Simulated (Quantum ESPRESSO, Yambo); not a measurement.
# Excitons of BP (honeycomb monolayer): kernels and approximations, part 2 of 2

Wanted: excitons and ε₂ of BP (honeycomb monolayer), with cost.

Quantum ESPRESSO 7.5 and Yambo 5.3.0; PBE and many-body steps on it, plane waves. Known limits of the many-body steps: not at the basis limit; bindings not settled in the k mesh.

So far. Step 10 (Finite momentum (q 3)): The lowest state lies at 2.371 eV. Step 13 (Empty states on the mesh, 12×12×1 mesh, 18 bands): On this mesh the gap is 0.899 eV.

## 15. k mesh (12×12×1)

This step: Bethe-Salpeter equation on PBE with a scissors shift, plane waves, norm-conserving pseudopotentials.

File bse10.in:

```
optics
bss
bse
em1s
dipoles
rim_cut
rim_w
RandQpts= 3000000
RandGvec= 100 RL
CUTGeo= "slab z"
RandGvecW= 9 RL
Chimod= "HARTREE"
BSKmod= "SEX"
BSEmod= "resonant"
BSSmod= "d"
BSENGexx= 30 Ry
BSENGBlk= 4 Ry
% BSEQptR
 1 | 1 |
%
% BSEBands
 3 | 7 |
%
% BEnRange
 0 | 6 | eV
%
% BDmRange
 0.1 | 0.1 | eV
%
BEnSteps= 121
% BLongDir
 1 | 0 | 0 |
%
% BndsRnXs
 1 | 18 |
%
NGsBlkXs= 4 Ry
% LongDrXs
 1 | 1 | 0 |
%
% KfnQP_E
 1.036 | 1.0 | 1.0 |
%
WRbsWF
```

On the command line:

```sh
$ OMP_NUM_THREADS=1 mpirun -n 4 yambo -F bse10.in -J bse10 -C bse10 > bse10.log
```

This step gave:

```yaml
transitions_in_the_window: 864
direct_gap_of_the_transition_levels: 1.935 eV
lowest_state: 1.213 eV
first_strong_exciton_over_a_fiftieth_of_the_strongest_listed: 1.213 eV
binding_of_the_lowest_state_below_the_direct_gap: 0.7211 eV
```

The lowest state lies at 1.213 eV, 0.721 eV under the direct gap.

The Im polarisability of the sheet has structure finer than the step of the table below, so its rows give means over 0.2 eV, whole bins alone (the curve runs from 0 to 6 eV). Peaks (eV: height): BSE 1.20: 26.4, 2.05: 22.8, 2.80: 10.0; no electron-hole interaction 1.95: 19.7, 2.90: 18.7, 3.15: 15.0, 3.80: 13.6.

Sheet polarisability (bohr); field along x; broadening 0.1 eV; transition window only. Limits: finite bands, cutoff and mesh; exciton not shown settled in the k mesh. Im polarisability of the sheet against photon energy; means over each step:

```csv
photon energy (eV),BSE,no electron-hole interaction
0.2,0.379,0.131
0.4,0.547,0.158
0.6,0.886,0.196
0.8,1.78,0.252
1.0,5.86,0.343
1.2,20.8,0.506
1.4,7.78,0.865
1.6,3.15,1.98
1.8,4.62,8.64
2.0,16.7,13.7
2.2,13.5,3.39
2.4,10.8,2.01
2.6,6.29,3.20
2.8,8.27,12.2
3.0,4.62,13.6
3.2,2.50,11.0
3.4,1.31,5.02
3.6,1.70,7.51
3.8,0.903,11.0
4.0,1.03,4.21
4.2,0.584,3.45
4.4,0.374,3.29
4.6,0.362,2.33
4.8,0.518,2.03
5.0,0.801,0.716
5.2,0.553,0.462
5.4,0.660,0.480
5.6,1.08,1.09
5.8,1.85,0.947
```

The window of bands is narrower than in the first exciton run, so this row is not like for like with it.

## 16. Empty states on the mesh, 12×12×1 mesh, 18 bands

This step: Quantum ESPRESSO 7.5; DFT, PBE, plane waves, norm-conserving pseudopotentials.

File pw.in:

```
&control
  calculation = 'nscf'
  prefix = 'x'
  outdir = 'o'
  pseudo_dir = 'pseudo'
/
&system
  ibrav = 0
  nat = 2
  ntyp = 2
  ecutwfc = 68.0
  nbnd = 18
  force_symmorphic = .true.
/
&electrons
  conv_thr = 1e-9
  electron_maxstep = 80
  diago_full_acc = .true.
  diago_thr_init = 5e-6
/
ATOMIC_SPECIES
  B 10.81 B.upf
  P 30.974 P.upf
CELL_PARAMETERS angstrom
  3.2129855102 -0.0000000000 0.0000000000
  -1.6064927551 2.7825270738 0.0000000000
  0.0000000000 0.0000000000 14.0000000000
ATOMIC_POSITIONS crystal
  B 0.3333333333 0.6666666667 0.5000000000
  P 0.6666666667 0.3333333333 0.5000000000
K_POINTS automatic
  12 12 1 0 0 0
```

On the command line:

```sh
$ OMP_NUM_THREADS=1 mpirun -n 4 pw.x -nk 4 -in pw.in > pw.out
```

Elapsed: 5.9 s, on 4 MPI ranks; peak memory 0.29 GiB.

Numbers from this step:

```
gap                                                           : 0.8986 eV
k of the valence top                                          : 0.3333, 0.3333, 0
k of the conduction bottom                                    : 0.3333, 0.3333, 0
least direct gap                                              : 0.8986 eV
k points computed                                             : 19
lowest point of the top converged band, above the valence top : 12.38 eV
```

On this mesh the gap is 0.899 eV.

## 17. Conversion and set-up

This step: Yambo 5.3.0; conversion and set-up on PBE, plane waves, norm-conserving pseudopotentials.

On the command line:

```sh
$ (cd o/x.save; p2y > p2y.log; mv SAVE ../..); yambo > setup.log
```

## 18. k mesh (12×12×1)

This step: Bethe-Salpeter equation on PBE with a scissors shift, plane waves, norm-conserving pseudopotentials.

bse11.in, as its differences from bse10.in of step 15:

```diff
@@ -14,3 +14,3 @@
 BSEmod= "resonant"
-BSSmod= "d"
+BSSmod= "h"
 BSENGexx= 30 Ry
@@ -24,3 +24,3 @@
 % BEnRange
- 0 | 6 | eV
+ 0 | 5 | eV
 %
@@ -29,3 +29,3 @@
 %
-BEnSteps= 121
+BEnSteps= 101
 % BLongDir
@@ -43,2 +43,2 @@
 %
-WRbsWF
+BSHayTrs= -0.02
```

On the command line:

```sh
$ OMP_NUM_THREADS=1 mpirun -n 4 yambo -F bse11.in -J bse11 -C bse11 > bse11.log
```

This step gave:

| Quantity | Value |
| --- | --- |
| transitions in the window | 864 |
| direct gap of the transition levels | 1.935 eV |

Sheet polarisability (bohr); field along x; broadening 0.1 eV; transition window only. Limits: finite bands, cutoff and mesh; exciton not shown settled in the k mesh. Im polarisability of the sheet against photon energy; read off at these points:

| photon energy (eV) | BSE | no electron-hole interaction |
| --- | --- | --- |
| 0.00 | 0.281 | 0.111 |
| 0.15 | 0.348 | 0.125 |
| 0.25 | 0.409 | 0.137 |
| 0.40 | 0.540 | 0.157 |
| 0.55 | 0.759 | 0.184 |
| 0.70 | 1.17 | 0.220 |
| 0.80 | 1.69 | 0.251 |
| 0.95 | 3.61 | 0.313 |
| 1.10 | 11.9 | 0.406 |
| 1.20 | 26.4 | 0.499 |
| 1.35 | 9.89 | 0.724 |
| 1.50 | 3.82 | 1.19 |
| 1.60 | 2.98 | 1.84 |
| 1.75 | 3.46 | 4.75 |
| 1.90 | 7.72 | 18.0 |
| 2.05 | 22.8 | 8.93 |
| 2.15 | 16.0 | 4.05 |
| 2.30 | 9.22 | 2.16 |
| 2.40 | 12.2 | 1.93 |
| 2.45 | 12.0 | 1.98 |
| 2.55 | 6.53 | 2.44 |
| 2.70 | 6.58 | 5.15 |
| 2.80 | 10.1 | 11.8 |
| 2.85 | 8.09 | 17.4 |
| 2.95 | 4.49 | 14.6 |
| 3.10 | 4.34 | 14.0 |
| 3.25 | 1.72 | 7.85 |
| 3.40 | 1.19 | 4.46 |
| 3.50 | 1.51 | 6.27 |
| 3.65 | 1.59 | 7.26 |
| 3.80 | 0.802 | 13.6 |
| 3.90 | 0.834 | 7.70 |
| 4.05 | 1.15 | 2.93 |
| 4.20 | 0.531 | 3.18 |
| 4.30 | 0.413 | 4.93 |
| 4.45 | 0.358 | 2.38 |
| 4.60 | 0.367 | 2.25 |
| 4.75 | 0.424 | 2.74 |
| 4.85 | 0.564 | 1.44 |
| 5.00 | 0.911 | 0.676 |

The window of bands is narrower than in the first exciton run, so this row is not like for like with it.

## 19. The runs together

```
                                   run     mesh  transitions  broadening (eV)  direct gap (eV)  lowest state (eV)  binding (eV)  tallest peak (eV)  height
                              excitons    9×9×1          729              0.1            1.935              1.123         0.812               1.10    38.8
                      levels from G0W0    9×9×1          486              0.1            1.934              1.123         0.812               1.10    38.7
            triplet (no exchange term)    9×9×1          486              0.1            1.935              1.104         0.831                  -       -
                   beyond Tamm-Dancoff    9×9×1          486              0.1            1.935              1.122         0.813               1.10    37.6
                 finite momentum (q 2)    9×9×1          486              0.1                -              1.768             -               4.30    5.28
                 finite momentum (q 3)    9×9×1          486              0.1                -              2.371             -               4.85    2.09
RPA with local fields (no direct term)    9×9×1          729              0.1            1.935                  -             -               1.95    34.2
                      k mesh (12×12×1)  12×12×1          864              0.1            1.935              1.213         0.721               1.20    26.4
                      k mesh (12×12×1)  12×12×1          864              0.1            1.935                  -             -               1.20    26.4
```

## 20. What came out

| Quantity | Value |
| --- | --- |
| excitons | lowest state 1.123 eV (not settled in the k mesh) |
| levels from G0W0 | lowest state 1.123 eV (not settled in the k mesh) |
| triplet (no exchange term) | lowest state 1.104 eV (not settled in the k mesh) |
| beyond Tamm-Dancoff | lowest state 1.122 eV (not settled in the k mesh) |
| finite momentum (q 2) | lowest state 1.768 eV (not settled in the k mesh) |
| finite momentum (q 3) | lowest state 2.371 eV (not settled in the k mesh) |
| RPA with local fields (no direct term) | tallest peak 1.9 eV |
| k mesh (12×12×1) | lowest state 1.213 eV (not settled in the k mesh) |
| k mesh (12×12×1) | tallest peak 1.2 eV |

On the 9×9×1 mesh the lowest exciton lies at 1.123 eV, 0.812 eV below the direct gap. Levels from G0W0, against «excitons (9×9×1)»: the lowest state stays within 0.01 eV (keys changed: BSEBands, BEnRange, KfnQP_E, BEnSteps and the band window). Triplet (no exchange term), against «excitons (9×9×1)»: the lowest state moves by −0.019 eV (keys changed: BSEBands, BSENGexx, BEnRange, BEnSteps and the band window). Triplets are dark. Beyond Tamm-Dancoff, against «excitons (9×9×1)»: the lowest state stays within 0.01 eV (keys changed: BSEBands, BSEmod, BEnRange, BEnSteps and the band window). Finite momentum (q 2), against «excitons (9×9×1)»: the lowest state moves by +0.645 eV (keys changed: BSEBands, BSEQptR, BEnRange, BEnSteps and the band window). Finite momentum (q 3), against «excitons (9×9×1)»: the lowest state moves by +1.248 eV (keys changed: BSEBands, BSEQptR, BEnRange, BEnSteps and the band window). RPA with local fields (no direct term), against «excitons (9×9×1)»: the tallest peak goes from 1.10 eV to 1.95 eV (keys changed: BSKmod, BSSmod and BSHayTrs). k mesh (12×12×1), against «excitons (9×9×1)»: the lowest state moves by +0.091 eV (keys changed: BndsRnXs, NGsBlkXs, BSEBands, BSENGBlk, BEnRange, BEnSteps, the mesh and the band window). k mesh (12×12×1), against «k mesh (12×12×1)»: the tallest peak stays (keys changed: BSSmod, BEnRange, BSHayTrs and BEnSteps). A rigid shift treats all transitions alike. In the G0W0 table the openings from the upper filled bands to the empty bands at the same k run from +0.37 to +1.61 eV (median +1.19), where the shift is +1.04 eV, so peaks stand off by such differences. Lines within a few meV of each other can be one level split by numerical noise, or distinct levels. Screening is static and electronic alone, and only transitions inside the band window count.

[Paths, hosts, dates, memory and timing lines, banners, echoed tables and standing remarks are left out of the program output.]

[Logs are printed without paths, hosts, clocks, repeated set-up lines and the standing remarks that a program may print on its own settings, such as how far it seeks lower states.]

[Runs of the session that timed out or met a known fault of the program may be left out.]

[Hosts, paths, dates, database ids (printed as entryN), source tags and the programs' standing remarks are cut or masked in the printed files.]
